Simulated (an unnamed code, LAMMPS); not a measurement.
# Relaxing Li+ BF4- in dimethyl sulfoxide, from a frame at 350 K (142 atoms), part 3 of 3

Wanted: the relaxed structure of Li+ BF4- in dimethyl sulfoxide, from a frame at 350 K (142 atoms) and its electronic structure.

unnamed code; Kohn-Sham DFT, LDA, PAW (set soft_2), plane waves.

The cell: 26 C, 13 S, 13 O, 78 H, 2 B, 8 F and 2 Li. The network of contacts between molecules at the start is that of the classical potential that made the cell. The functional has no dispersion term. The density was typed from a rule of thumb and may lie off the real one at this temperature. Sampling is at Γ alone, for a cell whose shortest periodic width is 12 Å.

So far. Step 4 (Relaxation): The relaxation changed the energy by -57.3 meV/atom, and atoms moved by 1.2 Å r.m.s., 3.4 Å at most.

**6. Single point at the relaxed geometry**

One more single point at the end of the walk gives the fuller output and checks the residual forces.

Input file input.yaml:

```yaml
crystal:
  lattice:
    - [11.94921, 0.0, 0.0]
    - [0.0, 11.94921, 0.0]
    - [0.0, 0.0, 11.94921]
  atoms:
    - { symbol: C, position: [0.68834, 0.17698, 0.17425] }
    - { symbol: S, position: [0.81026, 0.19383, 0.09087] }
    - { symbol: C, position: [0.74114, 0.20542, 0.95925] }
    - { symbol: O, position: [0.8702, 0.08313, 0.08949] }
    - { symbol: H, position: [0.633, 0.25017, 0.16086] }
    - { symbol: H, position: [0.64636, 0.09879, 0.14889] }
    - { symbol: H, position: [0.71436, 0.17309, 0.26276] }
    - { symbol: H, position: [0.69101, 0.283, 0.95852] }
    - { symbol: H, position: [0.68802, 0.13119, 0.94638] }
    - { symbol: H, position: [0.80618, 0.21006, 0.8943] }
    - { symbol: C, position: [0.11039, 0.34052, 0.45709] }
    - { symbol: S, position: [0.17195, 0.32735, 0.59206] }
    - { symbol: C, position: [0.13038, 0.1866, 0.61487] }
    - { symbol: O, position: [0.10473, 0.4004, 0.66964] }
    - { symbol: H, position: [0.13155, 0.42378, 0.4241] }
    - { symbol: H, position: [0.14676, 0.27433, 0.40374] }
    - { symbol: H, position: [0.01883, 0.33133, 0.4663] }
    - { symbol: H, position: [0.03806, 0.18252, 0.61102] }
    - { symbol: H, position: [0.16247, 0.15867, 0.69686] }
    - { symbol: H, position: [0.16903, 0.13691, 0.54688] }
    - { symbol: C, position: [0.19393, 0.275, 0.95148] }
    - { symbol: S, position: [0.23341, 0.25556, 0.09287] }
    - { symbol: C, position: [0.1039, 0.20979, 0.14818] }
    - { symbol: O, position: [0.25102, 0.37153, 0.14143] }
    - { symbol: H, position: [0.11601, 0.32439, 0.947] }
    - { symbol: H, position: [0.26409, 0.32101, 0.91286] }
    - { symbol: H, position: [0.18404, 0.19188, 0.91137] }
    - { symbol: H, position: [0.07426, 0.13496, 0.10292] }
    - { symbol: H, position: [0.0424, 0.27797, 0.13891] }
    - { symbol: H, position: [0.11915, 0.18918, 0.23697] }
    - { symbol: C, position: [0.37758, 0.39595, 0.3754] }
    - { symbol: S, position: [0.50218, 0.33923, 0.31836] }
    [... 104 atom lines left out ...]
    - { symbol: F, position: [0.30668, 0.70815, 0.01625] }
    - { symbol: F, position: [0.36925, 0.59757, 0.15939] }
    - { symbol: F, position: [0.27271, 0.75857, 0.1966] }
    - { symbol: F, position: [0.45032, 0.76773, 0.12719] }
    - { symbol: Li, position: [0.3896, 0.44816, 0.11575] }
    - { symbol: Li, position: [0.80378, 0.6707, 0.87655] }
kpoints:
  mp_grid: { grid: [1, 1, 1] }
hamiltonian:
  xc: lda
scf:
  occupations: { method: fixed }
output:
  forces: true
  stress: true
  populations: true
  dos:
    method: { smearing: { sigma: 0.1 } }
    de: 0.1
    projected: { site_lists: { B: [B], C: [C], F: [F], H: [H], Li: [Li] } }
  eigenvalues: true
  write_density: true
  write_potential: true
  volumetric_format: npy
```

Command:

```bash
> dft run input.yaml --threads 4 --pin off --max-ram 8192MiB --backend cpu --events-out ev --progress --plain --runs-dir out
```

Numbers of over 12 decimals in the logs are rounded to 6 here.

Log:

```text
[...]
Crystal: 142 atoms, lattice volume = 1706.151 Å³
Basis set: ecut = 420 eV, 33371 PW (Γ)
Bands: 345, of which v1, the nominal top of the filled ones, is band 203 counted from 1 (202 counted from 0)
Symmetry: 1 space group operations
[...]
k-points: 1
[...]
SCF iter   1: F=—  HF=-33122.024360 eV  |F-HF|=—  |Δ(HF+E_count)|=         —  Δρ=9.73e-3  dr2=1.27e0  ethr=1.77e-3  ⟨swp⟩=5.0  Hψ=1253  notcnv=0  defer=139
[...]
SCF iter  11: F=-33121.575638 eV  HF=-33121.575638 eV  |F-HF|=6.19e-8  |Δ(HF+E_count)|=   5.09e-7  Δρ=1.34e-6  dr2=3.63e-8  ethr=2.46e-11  ⟨swp⟩=22.0  Hψ=3346  notcnv=0
SCF 1 converged in 11 iterations: F = -33121.575638 eV  dr2 = 3.63e-8
[...]
SCF converged after 11 iterations
Free energy (F): -33121.575638 eV
[...]
Internal energy: -33121.575638 eV  (E = F + TS)
E sigma→0 (E₀):  -33121.575638 eV
Fermi energy:    -0.336479 eV
[...]
--- Forces (eV/Å), atoms counted from 1 ---
  atom   1  C     -0.00006415     0.00021665     0.00319069
  atom   2  S     -0.00043732    -0.00611299    -0.00152542
  atom   3  C     -0.00133339    -0.00126787    -0.00183585
  atom   4  O     -0.00103839     0.00822480     0.00055657
  atom   5  H      0.00145810    -0.00119940    -0.00071645
  atom   6  H      0.00038400     0.00065488     0.00068219
  atom   7  H     -0.00064787    -0.00014729    -0.00128002
  atom   8  H      0.00090731    -0.00029940     0.00045343
  atom   9  H      0.00117894     0.00315979     0.00102137
  atom  10  H     -0.00027371     0.00067680    -0.00058624
  atom  11  C     -0.00042165    -0.00147036    -0.00007852
  atom  12  S      0.00111570     0.00180181     0.00057911
  atom  13  C      0.00043946    -0.00182145     0.00048763
  atom  14  O      0.00152212     0.00031223    -0.00059780
[...]
atom 141  Li    -0.00189630    -0.00332663    -0.00077438
  atom 142  Li    -0.00198126    -0.00026488    -0.00020472
  max |Σ_I F_I| component: 2.77e-4 eV/Å
--- Stress (GPa, compression-positive) ---
       -0.525148       0.072451      -0.045507
        0.072451      -0.406303       0.045605
       -0.045507       0.045605      -0.478849
  P = ⅓ Tr σ = -0.4701 GPa (-4.701 kbar)
--- Band table (eV) ---
[...]
--- Löwdin populations: 142 sites ---
  site symbol       q [e]
     0      C      4.6352
     1      S      4.7853
     2      C      4.6288
[...]
141     Li      2.2976
  spilling = 0.015476 (of n_electrons = 406.000000)
```

Run time: 20 s. Hardware: 4 threads of Intel Xeon Platinum 8488C (Sapphire Rapids), shared host; peak memory 2 GiB.

The run gave:

- free energy: -33121.5756 eV
- free energy per atom: -233.2505 eV/atom
- SCF cycles: 11
- pressure: -0.4701 GPa
- r.m.s. force component: 0.00298 eV/Å
- longest force: 0.02337 eV/Å
- Fermi energy: -0.3365 eV
- gap (highest filled to lowest empty level): 4.17 eV
- spilling of the projection: 0.01548

Löwdin charges by element and coordination (they lack the spilled electrons, 0.044 e an atom on average):

```
element  coordination  atoms  mean charge (e)  spread   least    most
      B           all      2            0.818  0.0044   0.814   0.823
      C           all     26           -0.628  0.0063  -0.641  -0.618
      F           all      8           -0.364  0.0062  -0.378  -0.356
      F             1      7           -0.363  0.0039   -0.37  -0.356
      F             2      1           -0.378       0  -0.378  -0.378
      H           all     78            0.218   0.012   0.191   0.241
     Li           all      2            0.714  0.0114   0.702   0.725
      O           all     13           -0.795  0.0136  -0.814  -0.775
      O             1      6           -0.782  0.0068  -0.795  -0.775
      O             2      7           -0.807  0.0047  -0.814  -0.801
      S           all     13             1.21  0.0101    1.20    1.23
```

Density of states as counts of states in windows of 1 eV (from the Fermi level), total and the larger projections:

```
from (eV)  to (eV)  total   C p   H s   F p   C s
      -14      -13    0.2   0.0   0.0   0.0   0.1
      -13      -12   21.2   0.1   6.6   0.0  11.1
      -12      -11    4.8   0.0   1.5   0.0   2.5
      -11      -10    0.0   0.0   0.0   0.0   0.0
      -10       -9   24.0   4.0   5.4   0.1   4.0
       -9       -8    5.7   0.4   0.5   2.8   0.4
       -8       -7    6.4   0.3   0.2   4.5   0.0
       -7       -6   53.7  19.4   9.3   5.2   0.5
       -6       -5   44.7  18.9   8.8   1.7   0.4
       -5       -4   60.2  24.4  13.4  10.8   0.1
       -4       -3   49.7  13.1   7.9  12.6   0.1
       -3       -2   13.5   1.7   0.8   6.5   0.1
       -2       -1   24.2   4.5   0.8   0.1   0.4
       -1        0   25.2   2.4   1.1   0.1   0.3
        0        1    0.8   0.1   0.0   0.0   0.0
        1        4    0.0   0.0   0.0   0.0   0.0
        4        5   37.0   3.3   5.2   0.0   2.9
```

With fixed occupations the program's Fermi level is the highest filled level; weight inside the gap is the broadening of levels at its edges.

Between -26 and -14 eV lie 68 more states.

Not all projections were asked for or kept, so they needn't add up to the total.

The levels nearest the highest filled one (over half full), pooled over k-points and spins:

| level less the highest filled one (eV) | occupation |
| --- | --- |
| -0.421 | 2 |
| -0.367 | 2 |
| -0.332 | 2 |
| -0.271 | 2 |
| -0.117 | 2 |
| 0 | 2 |
| 4.17 | 0 |
| 4.25 | 0 |
| 4.28 | 0 |
| 4.37 | 0 |
| 4.43 | 0 |
| 4.47 | 0 |

Electrostatic potential energy in the ab plane at fractional z = 0.127, with atoms of O and H and S and C and B and F and Li within 0.2 Å of it. With pseudopotentials it is smooth inside the atoms' cores, unlike the true potential.

Ten even steps from '0' (-40 eV) to '9' (6 eV), each cell a mean:
```
9999999999999999999999999999999999
9999999999999999999999877789999989
9999999999999999999864510279999999
9999999999999999999852400179999999
9999999999999841389999865567999999
9999999998754500069999873002799999
9999999998300143599999861011699999
9999899998510379999999874114799999
7766799999863489999999998778999998
2310589999940179999999999999999997
7754458999985689999999999999999998
9988327999998789999999999999999999
9999999999984247999999999999999999
9999999967884247999999999999999999
9999998300598789999999999999999999
9999998300699999999999999999999999
8468986314799999999999999999999999
7245663001689999999987789876789999
9720044114799999999997767620148999
9841267778999999999998634510037999
9845899999999999999998667764457999
9988999999999999999985379998523799
9999999999999999999998899999745899
9999999999999999999999999999999999
```
Columns run along a (11.9 Å; values clipped at the 3rd and 97th percentile), rows up along b (11.9 Å). Atoms in or near the plane, at fractional coordinates: O at (0.25, 0.37), H at (0.04, 0.28), H at (0.14, 0.52), S at (0.76, 0.73), C at (0.71, 0.86), H at (0.62, 0.86), B at (0.35, 0.71), F at (0.45, 0.77), Li at (0.39, 0.45).

Valence density in the ab plane at fractional z = 0.127, with atoms of O and H and S and C and B and F and Li within 0.2 Å of it. It is the smooth field of the valence electrons, not physical close to the nuclei.

Ten steps, logarithmic in the rise over the least value, from '0' (0 e/Å³) to '9' (11 e/Å³), each cell a mean:
```
0000000000000000000000011111001111
1000000000000000000012234431000121
1000000000000000000135556542000111
1000000000000123211145566542100011
0000000122222478741112345543210000
0000000134433589952001235555421000
0001110123433567631001245445421000
1122221012344432210011234444320000
3444421001356642000001122322100002
5555431001368752000000111100000013
3455542100246531000000000000000002
1223542100012210000000000000000000
0001211111115761000000000000000000
0000012454326862222100000000000000
0000014688631212333100000000000000
0110124687531001222100000000000000
2443234565420000111011110011110000
3555445445420000000023322234432101
2456555555320000000023444455543101
1356543333210000000013455554443100
1355321111000000000013444444554310
0122110000000000000013432223576421
0000000000000000000001211012466420
0000000000110000000000000001233210
```
Columns run along a (11.9 Å), rows up along b (11.9 Å). Atoms in or near the plane, at fractional coordinates: O at (0.25, 0.37), H at (0.04, 0.28), H at (0.14, 0.52), S at (0.76, 0.73), C at (0.71, 0.86), H at (0.62, 0.86), B at (0.35, 0.71), F at (0.45, 0.77), Li at (0.39, 0.45).

Mean Löwdin charges: B +0.82, C -0.63, F -0.36, H +0.22, Li +0.71, O -0.80 e (they miss 1.5 % of the electrons, so they add up to more than the cell's charge).

The surroundings of B131, one of the 2 B atoms, nearest first, numbered as they follow in the input and with coordinates relative to it.

```csv
atom,x,y,z,distance (Å),bonds,Löwdin charge (e)
B131,0.00,0.00,0.00,0.00,4,0.81
F135,-0.44,-0.56,-1.20,1.40,1,-0.36
F133,0.73,1.16,-0.28,1.40,1,-0.36
F134,-1.10,0.30,0.80,1.40,1,-0.37
F132,0.82,-0.91,0.67,1.40,1,-0.36
H85,1.44,-2.11,-0.96,2.73,1,0.23
H40,-2.27,1.61,-0.55,2.84,1,0.23
H115,-2.10,-1.92,0.24,2.86,1,0.23
H39,-1.23,1.67,-1.97,2.86,1,0.24
H127,0.11,0.94,2.72,2.88,1,0.21
H116,-0.65,-2.70,0.93,2.93,1,0.22
H17,2.77,0.89,-0.77,3.01,1,0.22
H125,1.75,1.43,2.10,3.08,1,0.23
```

The column of bonds counts only the pairs H-C within 1.34 Å, C-S within 2.17 Å, O-S within 1.93 Å, O-Li within 2.33 Å, F-B within 1.72 Å, F-Li within 2.27 Å; other neighbours, such as metal atoms beside each other in a compound, aren't counted, and periodic images can show an atom twice.

**7. A repeat**

The input is that of the reference in all keys that bear on the result, so the run is a repeat.

input.yaml, the sections that differ from step 6:

```yaml
crystal:
  lattice:
    - [11.94921, 0.0, 0.0]
    - [0.0, 11.94921, 0.0]
    - [0.0, 0.0, 11.94921]
  atoms:
    [... the 142 atom lines of step 3 ...]
output:
  forces: true
  stress: true
  populations: true
  dos:
    method: { smearing: { sigma: 0.15 } }
    de: 0.1
    projected: { site_lists: { B: [B], C: [C], F: [F], H: [H], Li: [Li] } }
  eigenvalues: true
# kpoints, hamiltonian, scf: as in step 6
```

Log:

```text
[...]
Crystal: 142 atoms, lattice volume = 1706.151 Å³
Basis set: ecut = 420 eV, 33371 PW (Γ)
Bands: 345, of which v1, the nominal top of the filled ones, is band 203 counted from 1 (202 counted from 0)
Symmetry: 1 space group operations
[...]
k-points: 1
[...]
SCF iter   1: F=—  HF=-33113.996867 eV  |F-HF|=—  |Δ(HF+E_count)|=         —  Δρ=1.00e-2  dr2=1.56e0  ethr=1.77e-3  ⟨swp⟩=5.0  Hψ=1255  notcnv=0  defer=138
[...]
SCF iter  10: F=—  HF=-33113.435663 eV  |F-HF|=—  |Δ(HF+E_count)|=   5.58e-7  Δρ=4.53e-6  dr2=3.23e-7  ethr=3.45e-10  ⟨swp⟩=2.0  Hψ=413  notcnv=0  defer=132
SCF iter  11: F=-33113.435663 eV  HF=-33113.435663 eV  |F-HF|=2.09e-8  |Δ(HF+E_count)|=   1.02e-7  Δρ=1.43e-6  dr2=4.05e-8  ethr=2.46e-11  ⟨swp⟩=20.0  Hψ=2604  notcnv=0
SCF 1 converged in 11 iterations: F = -33113.435663 eV  dr2 = 4.05e-8
[...]
SCF converged after 11 iterations
Free energy (F): -33113.435663 eV
[...]
Internal energy: -33113.435663 eV  (E = F + TS)
E sigma→0 (E₀):  -33113.435663 eV
Fermi energy:    -0.077353 eV
[...]
Σ components = -33113.435663   (vs F -33113.435663, Δ=0.00e0)
--- Forces (eV/Å), atoms counted from 1 ---
  atom   1  C      2.01156225     0.39105159     0.50002796
  atom   2  S      1.20629153    -0.16893113    -0.54520726
  atom   3  C      1.08875473    -0.37128339     2.03061018
  atom   4  O     -1.59352324     0.34384863     0.88519676
[...]
atom 142  Li     0.19748445    -0.33112117    -0.52012871
  max |Σ_I F_I| component: 3.06e-4 eV/Å
--- Stress (GPa, compression-positive) ---
       -1.986787       0.405518      -0.406537
        0.405518      -0.554476      -0.106895
       -0.406537      -0.106895      -0.697371
  P = ⅓ Tr σ = -1.0795 GPa (-10.795 kbar)
--- Band table (eV) ---
[...]
--- Löwdin populations: 142 sites ---
  site symbol       q [e]
     0      C      4.6201
     1      S      4.8211
     2      C      4.6333
[...]
141     Li      2.3138
  spilling = 0.015523 (of n_electrons = 406.000000)
```

Wall time 20 s (4 threads); peak memory 2 GiB.

Geometry and reference: those of the single point at the start.

Forces differ from those of the single point at the start by 0 meV/Å r.m.s., 0 % of their size. It took 1.4 times the reference's time (shared host, so rough).

**8. Outcome**

```yaml
energy_change_in_the_relaxation: -57.32 meV/atom
r_m_s_displacement: 1.233 Å
largest_displacement: 3.362 Å
free_energy_per_atom: -233.2505 eV/atom
pressure: -0.4701 GPa
r_m_s_force_component: 0.00298 eV/Å
spacing_of_highest_filled_and_lowest_empty_level: 4.17 eV
wall_time_of_the_4_dft_runs: 7.4 min
```

Relaxation lowers the energy by 57.3 meV/atom and moves atoms by 1.2 Å r.m.s.; the r.m.s. force component goes from 0.85 to 0.0030 eV/Å, the pressure goes from -1.1 to -0.47 GPa, and the gap from 3.49 to 4.17 eV. By the final cutoffs no bond was broken or made. First to last step the energy falls by 8.140 eV; the largest move, 3.36 Å, is that of H88. The C-S bonds go from 1.830 Å (spread 0.035) to 1.775 Å (spread 0.004). Counting bonds as in the table, all B atoms have 4, all C atoms have 4, 88 % of F atoms have 1 and all H atoms have 1 bonded neighbour. Between filled and empty levels lie 4.17 eV (at Γ alone); a local or semilocal functional tends to put such gaps too low. In a disordered cell it changes from sample to sample and from frame to frame.

What to keep in mind: The network of contacts between molecules at the start is that of the classical potential that made the cell; in DFT atoms moved by 1.2 Å r.m.s.

[Logs are printed without paths, hosts, clocks, repeated set-up lines and the standing remarks that a program may print on its own settings, such as how far it seeks lower states.]

[Hosts, paths, dates, database ids (printed as entryN), source tags and the programs' standing remarks are cut or masked in the printed files.]
